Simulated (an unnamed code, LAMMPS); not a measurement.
# Molecular dynamics of a frame of glassy nearly rigid carbon from 5000 K, run at 300 K (123 atoms), part 2 of 2

Aim: follow a frame of glassy nearly rigid carbon from 5000 K, run at 300 K (123 atoms) for a short time with forces from DFT, then look at structure and electrons in the last frame.

unnamed code; Kohn-Sham DFT, PBE, PAW (set soft_2), plane waves.

The cell: 123 C. The starting topology of bonds comes from the classical model. The cell was made at 5000 K but the dynamics is set to 300 K: the trajectory isn't one at 5000 K. Sampling is at Γ alone, for a cell whose shortest periodic width is 11 Å.

So far. Step 3 (Dynamics started at 300 K): Over the second half of 131 fs the temperature averages 1465 K, falling from about 1768 to 1252 K (means over the first and last quarter of that half). The atoms reach a mean square displacement of 0.49 Å² at the end; the farthest move is 1.56 Å. The mean temperature of 1465 K lies well off the 300 K of the input, so the thermostat hasn't yet brought the run to equilibrium.

## (4) Distances and neighbours late in the run

The g(r) is a mean over the second half; what follows it is taken at the last frame.

Density 1.80 g/cm³, 11.07 Å³ an atom.

Mean of 15 frames. Pair distribution function in bins of 0.1 Å:

| r (Å) | total |
| --- | --- |
| 1.15 | 0.01 |
| 1.25 | 0.37 |
| 1.35 | 2.40 |
| 1.45 | 4.94 |
| 1.55 | 3.02 |
| 1.65 | 0.91 |
| 1.75 | 0.24 |
| 1.85 | 0.08 |
| 1.95 | 0.06 |
| 2.05 | 0.07 |
| 2.15 | 0.15 |
| 2.25 | 0.40 |
| 2.35 | 1.01 |
| 2.45 | 1.63 |
| 2.55 | 1.85 |
| 2.65 | 1.70 |
| 2.75 | 1.22 |
| 2.85 | 0.91 |
| 2.95 | 0.77 |
| 3.05 | 0.77 |
| 3.15 | 0.75 |
| 3.25 | 0.84 |
| 3.35 | 0.87 |
| 3.45 | 0.92 |
| 3.55 | 1.02 |
| 3.65 | 1.12 |
| 3.75 | 1.16 |
| 3.85 | 1.18 |
| 3.95 | 1.10 |
| 4.05 | 1.04 |
| 4.15 | 0.91 |
| 4.25 | 0.87 |
| 4.35 | 0.90 |
| 4.45 | 0.93 |
| 4.55 | 0.94 |
| 4.65 | 0.96 |
| 4.75 | 1.08 |
| 4.85 | 1.12 |
| 4.95 | 1.13 |
| 5.05 | 1.03 |
| 5.15 | 1.03 |
| 5.25 | 1.00 |
| 5.35 | 0.87 |
| 5.45 | 0.85 |

Bonds by pair of elements; cutoffs follow the first minimum of g(r), held within bounds set by covalent radii, and pairs that aren't listed don't count as bonded:

| pair A-B | cutoff (Å) | bonds | mean length (Å) | spread (Å) | shortest (Å) | B about A | A about B |
| --- | --- | --- | --- | --- | --- | --- | --- |
| C-C | 1.98 | 186 | 1.50 | 0.116 | 1.26 | 3.02 | 3.02 |

How many atoms have how many bonded neighbours:

| element | mean | 2 | 3 | 4 |
| --- | --- | --- | --- | --- |
| C | 3.02 | 7 | 106 | 10 |

Bond angles, per cent of each kind in bins of 5°:

| angle (°) | C-C-C |
| --- | --- |
| 40–45 | 0.3 |
| 45–50 | 1.0 |
| 50–55 | 1.0 |
| 55–60 | 0.0 |
| 60–65 | 0.5 |
| 65–70 | 0.0 |
| 70–75 | 0.0 |
| 75–80 | 0.5 |
| 80–85 | 0.8 |
| 85–90 | 0.8 |
| 90–95 | 1.3 |
| 95–100 | 2.3 |
| 100–105 | 4.9 |
| 105–110 | 8.6 |
| 110–115 | 16.4 |
| 115–120 | 17.7 |
| 120–125 | 14.5 |
| 125–130 | 11.9 |
| 130–135 | 7.8 |
| 135–140 | 4.2 |
| 140–145 | 1.8 |
| 145–150 | 1.3 |
| 150–155 | 0.8 |
| 155–160 | 0.3 |
| 160–165 | 0.3 |
| 165–170 | 0.5 |
| 170–175 | 0.5 |

Bond angles (no mean is given where the spread exceeds 20°):

| angle | count | mean (°) | spread (°) |
| --- | --- | --- | --- |
| C-C-C | 385 | 118 | 17.7 |

Bond length by coordination (bonds to H left out):

| element | coordination | atoms | mean bond length (Å) |
| --- | --- | --- | --- |
| C | 2 | 7 | 1.36 |
| C | 3 | 106 | 1.49 |
| C | 4 | 10 | 1.60 |

Rings of the network by King's shortest-path rule, up to 12 atoms, one path for each pair of neighbours; H, halogens, alkali and alkaline-earth atoms are left out, and the last column divides by all other atoms, bonded or not:

| ring size (atoms) | rings | per network atom |
| --- | --- | --- |
| 3 | 5 | 0.041 |
| 4 | 2 | 0.016 |
| 5 | 7 | 0.057 |
| 6 | 15 | 0.122 |
| 7 | 11 | 0.089 |
| 8 | 12 | 0.098 |
| 9 | 15 | 0.122 |
| 10 | 12 | 0.098 |
| 11 | 17 | 0.138 |
| 12 | 9 | 0.073 |

Counting bonds as in the table, 86 % of C atoms have 3 bonded neighbours. The C-C-C angle averages 118° with a spread of 18°. Read as hybridisation, 8 % of the carbon is sp3 and 86 % sp2. Bonds at C atoms with 2 neighbours average 1.36 Å, against 1.60 Å at those with 4. Rings of 11 atoms are the most common (16 % of those counted); sizes run from 3 to 12, where the search stops.

## (5) Single point at the last frame

The last frame is solved once more, with the analyses that the dynamics left out.

The input, input.yaml:

```yaml
crystal:
  lattice:
    - [11.0851, 0.0, 0.0]
    - [0.0, 11.0851, 0.0]
    - [0.0, 0.0, 11.0851]
  atoms:
    - { symbol: C, position: [0.5685, 0.05588, 0.21529] }
    - { symbol: C, position: [0.6363, 0.6098, 0.03592] }
    - { symbol: C, position: [0.29994, 0.35907, 0.38223] }
    - { symbol: C, position: [0.22562, 0.07389, 0.98413] }
    - { symbol: C, position: [0.72043, 0.54115, 0.31609] }
    - { symbol: C, position: [0.02993, 0.96518, 0.48369] }
    - { symbol: C, position: [0.73221, 0.30335, 0.373] }
    - { symbol: C, position: [0.31511, 0.45666, 0.30968] }
    - { symbol: C, position: [0.43326, 0.14136, 0.8937] }
    - { symbol: C, position: [0.84687, 0.46887, 0.63224] }
    - { symbol: C, position: [0.27292, 0.8129, 0.34141] }
    - { symbol: C, position: [0.63532, 0.71827, 0.40763] }
    - { symbol: C, position: [0.97553, 0.39052, 0.46433] }
    - { symbol: C, position: [0.62389, 0.70234, 0.9217] }
    - { symbol: C, position: [0.1999, 0.67009, 0.86158] }
    - { symbol: C, position: [0.89298, 0.96864, 0.94293] }
    - { symbol: C, position: [0.27756, 0.4729, 0.69268] }
    - { symbol: C, position: [0.11053, 0.00564, 0.57907] }
    - { symbol: C, position: [0.73751, 0.67675, 0.85505] }
    - { symbol: C, position: [0.25337, 0.06465, 0.7731] }
    - { symbol: C, position: [0.20064, 0.77718, 0.94969] }
    - { symbol: C, position: [0.12789, 0.53161, 0.28638] }
    - { symbol: C, position: [0.30249, 0.5267, 0.02759] }
    - { symbol: C, position: [0.1313, 0.01404, 0.80568] }
    - { symbol: C, position: [0.50498, 0.55625, 0.7714] }
    - { symbol: C, position: [0.76116, 0.08447, 0.30743] }
    - { symbol: C, position: [0.9576, 0.02265, 0.21136] }
    - { symbol: C, position: [0.46958, 0.11474, 0.12686] }
    - { symbol: C, position: [0.68031, 0.1582, 0.63699] }
    - { symbol: C, position: [0.30006, 0.09536, 0.66376] }
    - { symbol: C, position: [0.99582, 0.34272, 0.34755] }
    - { symbol: C, position: [0.60518, 0.46819, 0.69995] }
    [... 85 atom lines left out ...]
    - { symbol: C, position: [0.99137, 0.79449, 0.21681] }
    - { symbol: C, position: [0.37094, 0.53031, 0.7689] }
    - { symbol: C, position: [0.81295, 0.05506, 0.4457] }
    - { symbol: C, position: [0.07184, 0.96496, 0.69894] }
    - { symbol: C, position: [0.2669, 0.69538, 0.29092] }
    - { symbol: C, position: [0.8837, 0.61558, 0.20381] }
kpoints:
  mp_grid: { grid: [1, 1, 1] }
hamiltonian:
  xc: pbe
scf:
  occupations: { method: gaussian, width: 0.025 }
output:
  forces: true
  stress: true
  populations: true
  dos:
    method: { smearing: { sigma: 0.08 } }
    de: 0.1
    projected: { site_lists: { C: [C] } }
  eigenvalues: true
  write_density: true
  write_potential: true
  volumetric_format: npy
  elf: true
```

Started as:

```bash
dft run input.yaml --threads 4 --pin off --max-ram 8192MiB --backend cpu --events-out ev --progress --plain --runs-dir out
```

Numbers of over 12 decimals in the logs are rounded to 6 here.

Output:

```text
[...]
Crystal: 123 atoms, lattice volume = 1362.131 Å³
Basis set: ecut = 420 eV, 26745 PW (Γ), exchange–correlation on 150×150×150 points (8 copies of the dense FFT grid, shifted against one another)
Bands: 369, of which v1, the nominal top of the filled ones, is band 246 counted from 1 (245 counted from 0)
Symmetry: 1 space group operations
[...]
k-points: 1
[...]
SCF iter   1: F=—  HF=-30750.687282 eV  |F-HF|=—  |Δ(HF+E_count)|=         —  Δρ=1.39e-2  dr2=5.56e0  ethr=1.77e-3  ⟨swp⟩=6.0  Hψ=1628  notcnv=0  defer=86
[...]
SCF iter  11: F=-30750.004657 eV  HF=-30750.004657 eV  |F-HF|=3.71e-8  |Δ(HF+E_count)|=   4.66e-9  Δρ=1.92e-6  dr2=6.30e-8  ethr=2.03e-11  ⟨swp⟩=26.0  Hψ=3529  notcnv=0
SCF 1 converged in 11 iterations: F = -30750.004657 eV  dr2 = 6.30e-8
[...]
WARN: The input density's exchange-correlation potential varies sharply where the density is thin. Do not read a vacuum level from v_tot or v_xc, or from such a field of the output density. On a cell that repeats whose density bears no net charge and no dipole along the vacuum's axis use v_es (v_loc + v_h of the components); [...]
SCF converged after 11 iterations
Free energy (F): -30750.004657 eV
[...]
Internal energy: -30750.002108 eV  (E = F + TS)
E sigma→0 (E₀):  -30750.003382 eV
Entropy (-TS):   -0.002550 eV (-0.021 meV/atom)
Fermi energy:    4.492735 eV
[...]
--- Forces (eV/Å), atoms counted from 1 ---
  atom   1  C     -1.97105603     1.67352899    -1.20627240
  atom   2  C     -0.21183268    -0.13631568     0.22506176
  atom   3  C     -2.34789135    -2.07583719     2.93562280
  atom   4  C      0.12067876     1.10409124     0.38285455
  atom   5  C     -1.33817482     1.73481038     3.42384163
  atom   6  C     -0.98130973     0.44933642    -0.54008532
  atom   7  C     -0.83164495    -0.29721476     1.99265843
  atom   8  C     -1.90967664     2.11325323     0.46960832
  atom   9  C      1.41687004    -1.55721246    -0.42974134
  atom  10  C     -0.44947926     1.61816604     2.88227081
  atom  11  C     -1.54154706     0.53108552     0.41926748
  atom  12  C      1.97536214    -1.36267776     0.26347763
  atom  13  C     -0.42284015    -0.89545537    -0.39831792
  atom  14  C     -0.55222112    -1.37948916    -0.11682796
[...]
atom 122  C      1.07521671     2.63569413    -2.15774286
  atom 123  C      0.77367490     0.10524658    -0.55743191
  max |Σ_I F_I| component: 6.84e-5 eV/Å
--- Stress (GPa, compression-positive) ---
      -13.977573       1.115689       3.702323
        1.115688     -10.778609      -0.741832
        3.702323      -0.741832      -9.341641
  P = ⅓ Tr σ = -11.3659 GPa (-113.659 kbar)
--- Band table (eV) ---
[...]
--- Löwdin populations: 123 sites ---
  site symbol       q [e]
     0      C      3.9500
     1      C      3.9772
     2      C      3.9962
[...]
122      C      3.9649
  spilling = 0.009322 (of n_electrons = 492.000000)
```

Elapsed: 28 s, on 4 threads of Arm Neoverse V2, shared host; peak memory 1.6 GiB.

The program notes that the exchange-correlation potential is rough where the density is thin.

The run gave:

```
free energy                                      : -30750.0047 eV
free energy per atom                             : -250.0000 eV/atom
SCF cycles                                       : 11
pressure                                         : -11.37 GPa
r.m.s. force component                           : 1.797 eV/Å
longest force                                    : 8.045 eV/Å
Fermi energy                                     : 4.493 eV
spacing of highest filled and lowest empty level : 0.0775 eV
spilling of the projection                       : 0.009322
```

Neighbours are counted within 1.98 Å (C-C), the cutoffs taken from the dynamics.

Length of the force by element and coordination:

| element | coordination | atoms | mean length of the force (eV/Å) | spread | least | most |
| --- | --- | --- | --- | --- | --- | --- |
| C | all | 123 | 2.77 | 1.41 | 0.338 | 8.04 |
| C | 2 | 7 | 3.32 | 2.34 | 0.762 | 8.04 |
| C | 3 | 106 | 2.73 | 1.32 | 0.728 | 7.21 |
| C | 4 | 10 | 2.89 | 1.38 | 0.338 | 5.16 |

The mean of these charges, 0.037 e, is only the charge that the projection spills.

Löwdin charges by element and coordination (they lack the spilled electrons, 0.037 e an atom on average):

| element | coordination | atoms | mean charge (e) | spread | least | most |
| --- | --- | --- | --- | --- | --- | --- |
| C | all | 123 | 0.0373 | 0.0294 | -0.0402 | 0.134 |
| C | 2 | 7 | 0.0389 | 0.0353 | -0.0045 | 0.099 |
| C | 3 | 106 | 0.035 | 0.0286 | -0.0402 | 0.134 |
| C | 4 | 10 | 0.0606 | 0.0227 | 0.0228 | 0.0924 |

States in the cell by windows of 1 eV, zero at the Fermi level; the larger projections on atomic orbitals stand beside the total:

| from (eV) | to (eV) | total | C p | C s |
| --- | --- | --- | --- | --- |
| -10 | -9 | 26.0 | 20.6 | 5.2 |
| -9 | -8 | 26.3 | 22.3 | 3.7 |
| -8 | -7 | 40.8 | 36.8 | 3.5 |
| -7 | -6 | 37.3 | 34.6 | 2.4 |
| -6 | -5 | 38.0 | 35.7 | 2.1 |
| -5 | -4 | 34.5 | 32.7 | 1.6 |
| -4 | -3 | 31.3 | 29.8 | 1.3 |
| -3 | -2 | 32.0 | 30.7 | 1.2 |
| -2 | -1 | 27.1 | 25.9 | 1.0 |
| -1 | 0 | 21.9 | 20.7 | 1.0 |
| 0 | 1 | 18.3 | 17.0 | 1.1 |
| 1 | 2 | 23.6 | 21.6 | 1.5 |
| 2 | 3 | 23.6 | 20.7 | 2.1 |
| 3 | 4 | 26.9 | 22.9 | 2.6 |
| 4 | 5 | 24.5 | 18.8 | 2.3 |

The curve was stored every 0.10 eV, coarse against its broadening of 0.08 eV, so these counts are rough.

Between -20 and -10 eV lie 178 more states.

The levels nearest the highest filled one (over half full), pooled over k-points and spins:

| level less the highest filled one (eV) | occupation |
| --- | --- |
| -0.468 | 2 |
| -0.381 | 2 |
| -0.204 | 2 |
| -0.102 | 2 |
| -0.0726 | 2 |
| 0 | 1.97 |
| 0.0775 | 0.028 |
| 0.231 | 0 |
| 0.394 | 0 |
| 0.458 | 0 |
| 0.548 | 0 |
| 0.673 | 0 |

ELF in the ac plane at fractional y = 0.129, with atoms of C within 0.2 Å of it. It is the smooth field of the valence electrons, not physical close to the nuclei.

Ten even steps from '_' (0.00) to '@' (0.89), each cell a mean:
```
__::++**########%%**--::--**@@##++##%%######==..::==++==::____
__==######++++%%@@##**%%##++%%@@++--==##@@@@**++**####**--____
__--++++--..::++##==++@@%%::==##--__..++##==--##@@@@%%##==..__
__::----::__..++%%##**##****@@@@++....++%%++==##@@@@%%##==..__
__..--------++**%%##==..::**@@##********@@@@##++==++**++::____
__..::::--++**####++::__..++**..==@@##..==##==..____....______
________..::++%%%%##++++++%%@@****%%**++%%%%++..______________
____________--##**++%%@@####%%##==--==%%@@%%**++--::..________
__..........==####++%%@@%%##**==..__--##**==##%%##**==::______
__::======++##%%%%**++++****++::____==######@@@@%%%%**==..____
__::--==++##%%%%##--..__..::::______--++++**##########++..____
____..::--**####**::__________________....::==**%%@@%%**::____
__________--++**++::..______________________::==##%%%%**--____
__________..==++++++==----::______..::::..____::++**##++::____
__________..++##%%%%******++..____--**##++::::==####**--______
____________==##@@##..::##**..__..==####******##%%%%++..______
======--..____--**##++**##==____..==**--::%%@@####%%==____..--
####%%%%**::____::##@@@@##::__..::++##**==##%%####**::__..==##
==**@@%%##**--::--****++**==--==++++##%%##==--==++==..__::**##
++##@@==::%%##++%%%%----%%%%**##%%**++++==..__..::::..__::**##
##%%%%====@@##==%%@@##**@@%%::--##++::..__________..____..==##
++**##****##**++****----++**++####--..__....______________..--
........::==##%%##--____..++%%@@##++====++++--..______________
______..::==####**--____..==**--::##@@%%####==..____....______
```
Columns run along a (11.1 Å), rows up along c (11.1 Å). Atoms in or near the plane, at fractional coordinates: C at (0.43, 0.89), C at (0.47, 0.13), C at (0.63, 0.75), C at (0.64, 0.30), C at (0.35, 0.19), C at (0.34, 0.34), C at (0.70, 0.87), C at (0.50, 0.76), C at (0.12, 0.16), C at (0.51, 0.01).

Valence density in the ac plane at fractional y = 0.129, with atoms of C within 0.2 Å of it. It is the smooth field of the valence electrons, not physical close to the nuclei.

Ten even steps from '0' (0.0 e/Å³) to '9' (2.2 e/Å³), each cell a mean:
```
0000113432111357644453100000000
0000111345445675211356422110000
0000000246778764100257653210000
0000000145444554211257642110000
0000001233111256544565310000000
0000001232101257888774100000000
0000001244322456555774100000000
0000000246665432112476310000000
0000001245544210001366521000000
0000001222111000000134543100000
0000012211000000000011244310000
0000001110000000000000123310000
0000000110000000000000012210000
0000000111110000000000001210000
0000000124542000000110111110000
0000000026764100013553333200000
0000000014663100014787554200000
3211000002552100124764332100012
7654321113664211123321001000126
6678775345777544321100000000024
2356898765455777410000000000001
0012346642112478410000000000000
0000013321000258631100000000000
0000013321000147753331000000000
```
Columns run along a (11.1 Å), rows up along c (11.1 Å). Atoms in or near the plane, at fractional coordinates: C at (0.43, 0.89), C at (0.47, 0.13), C at (0.63, 0.75), C at (0.64, 0.30), C at (0.35, 0.19), C at (0.34, 0.34), C at (0.70, 0.87), C at (0.50, 0.76), C at (0.12, 0.16), C at (0.51, 0.01).

Löwdin charges run from -0.04 to +0.13 e, about a mean that is the spilled charge alone. Within 0.4 eV of the Fermi level the largest share is C p (94 % of the projected weight).

Local excerpt of 12 atoms (numbers count through the whole input) about C111, which has 4 bonded neighbours where the commonest count for C is 3; x, y, z are measured from there.

| atom | x | y | z | distance (Å) | bonds | Löwdin charge (e) | Fx | Fy | Fz (eV/Å) |
| --- | --- | --- | --- | --- | --- | --- | --- | --- | --- |
| C111 | 0.00 | 0.00 | 0.00 | 0.00 | 4 | 0.09 | 2.03 | -1.40 | 0.86 |
| C120 | -0.82 | 1.09 | -0.43 | 1.43 | 3 | 0.03 | -1.18 | 0.84 | -5.97 |
| C6 | 1.59 | 0.10 | 0.00 | 1.59 | 3 | 0.06 | -0.98 | 0.45 | -0.54 |
| C106 | -0.18 | -1.59 | 0.14 | 1.61 | 3 | -0.01 | -0.62 | 2.05 | -1.73 |
| C89 | -1.22 | 1.36 | 0.75 | 1.98 | 3 | 0.03 | -1.96 | 1.32 | 4.51 |
| C95 | 0.41 | -1.89 | 1.30 | 2.33 | 3 | 0.00 | 2.31 | 1.36 | 4.34 |
| C96 | 2.08 | -0.40 | -1.18 | 2.42 | 3 | 0.03 | 3.28 | 1.58 | 0.27 |
| C18 | 2.48 | 0.55 | 1.05 | 2.75 | 3 | 0.02 | -0.12 | -1.10 | 0.77 |
| C58 | -0.37 | -2.58 | -0.91 | 2.76 | 3 | 0.08 | -1.86 | -1.72 | -2.06 |
| C26 | -1.39 | 1.42 | -1.96 | 2.79 | 3 | -0.01 | 2.37 | -2.17 | 2.17 |
| C78 | 1.11 | -1.17 | 2.32 | 2.82 | 3 | 0.00 | -1.17 | -0.18 | 0.14 |
| C86 | 1.43 | -0.50 | -2.43 | 2.86 | 3 | 0.04 | -1.43 | 1.70 | -1.45 |

The column of bonds counts only the pairs C-C within 1.98 Å; other neighbours, such as metal atoms beside each other in a compound, aren't counted, and periodic images can show an atom twice.

## (6) Outcome

```
mean temperature, second half                    : 1465 K
temperature swing, second half                   : 210.4 K
free energy per atom                             : -250.0000 eV/atom
pressure                                         : -11.37 GPa
r.m.s. force component                           : 1.797 eV/Å
spacing of highest filled and lowest empty level : 0.0775 eV
wall time of the 2 DFT runs                      : 31 min
```

What this shows: Over the second half of 131 fs the temperature averages 1465 K, falling from about 1768 to 1252 K (means over the first and last quarter of that half). The mean temperature of 1465 K lies well off the 300 K of the input, so the thermostat hasn't yet brought the run to equilibrium. The count of bonds goes from 179 in the first frame to 186 in the last, by one set of cutoffs: 4 pairs passed out of them and 11 came within. The run spans 0.13 ps, too short for its means to be equilibrium values. Counting bonds as in the table, 86 % of C atoms have 3 bonded neighbours. Read as hybridisation, 8 % of the carbon is sp3 and 86 % sp2.

The highest filled and lowest empty levels lie only 0.077 eV apart (at Γ alone), which on so few k-points needn't be a gap.

Caveats: The network of bonds at the start is that of the classical potential that made the cell; in DFT 4 of its 179 bonded pairs passed out of the cutoffs and 11 came within them. The stress is far from hydrostatic: its diagonal is -14.0, -10.8, -9.3 GPa, compression counted positive. The pressure of -11 GPa is that of one thermal frame at a volume set beforehand, without the kinetic term.

[Logs are printed without paths, hosts, clocks, repeated set-up lines and the standing remarks that a program may print on its own settings, such as how far it seeks lower states.]

[Hosts, paths, dates, database ids (printed as entryN), source tags and the programs' standing remarks are cut or masked in the printed files.]
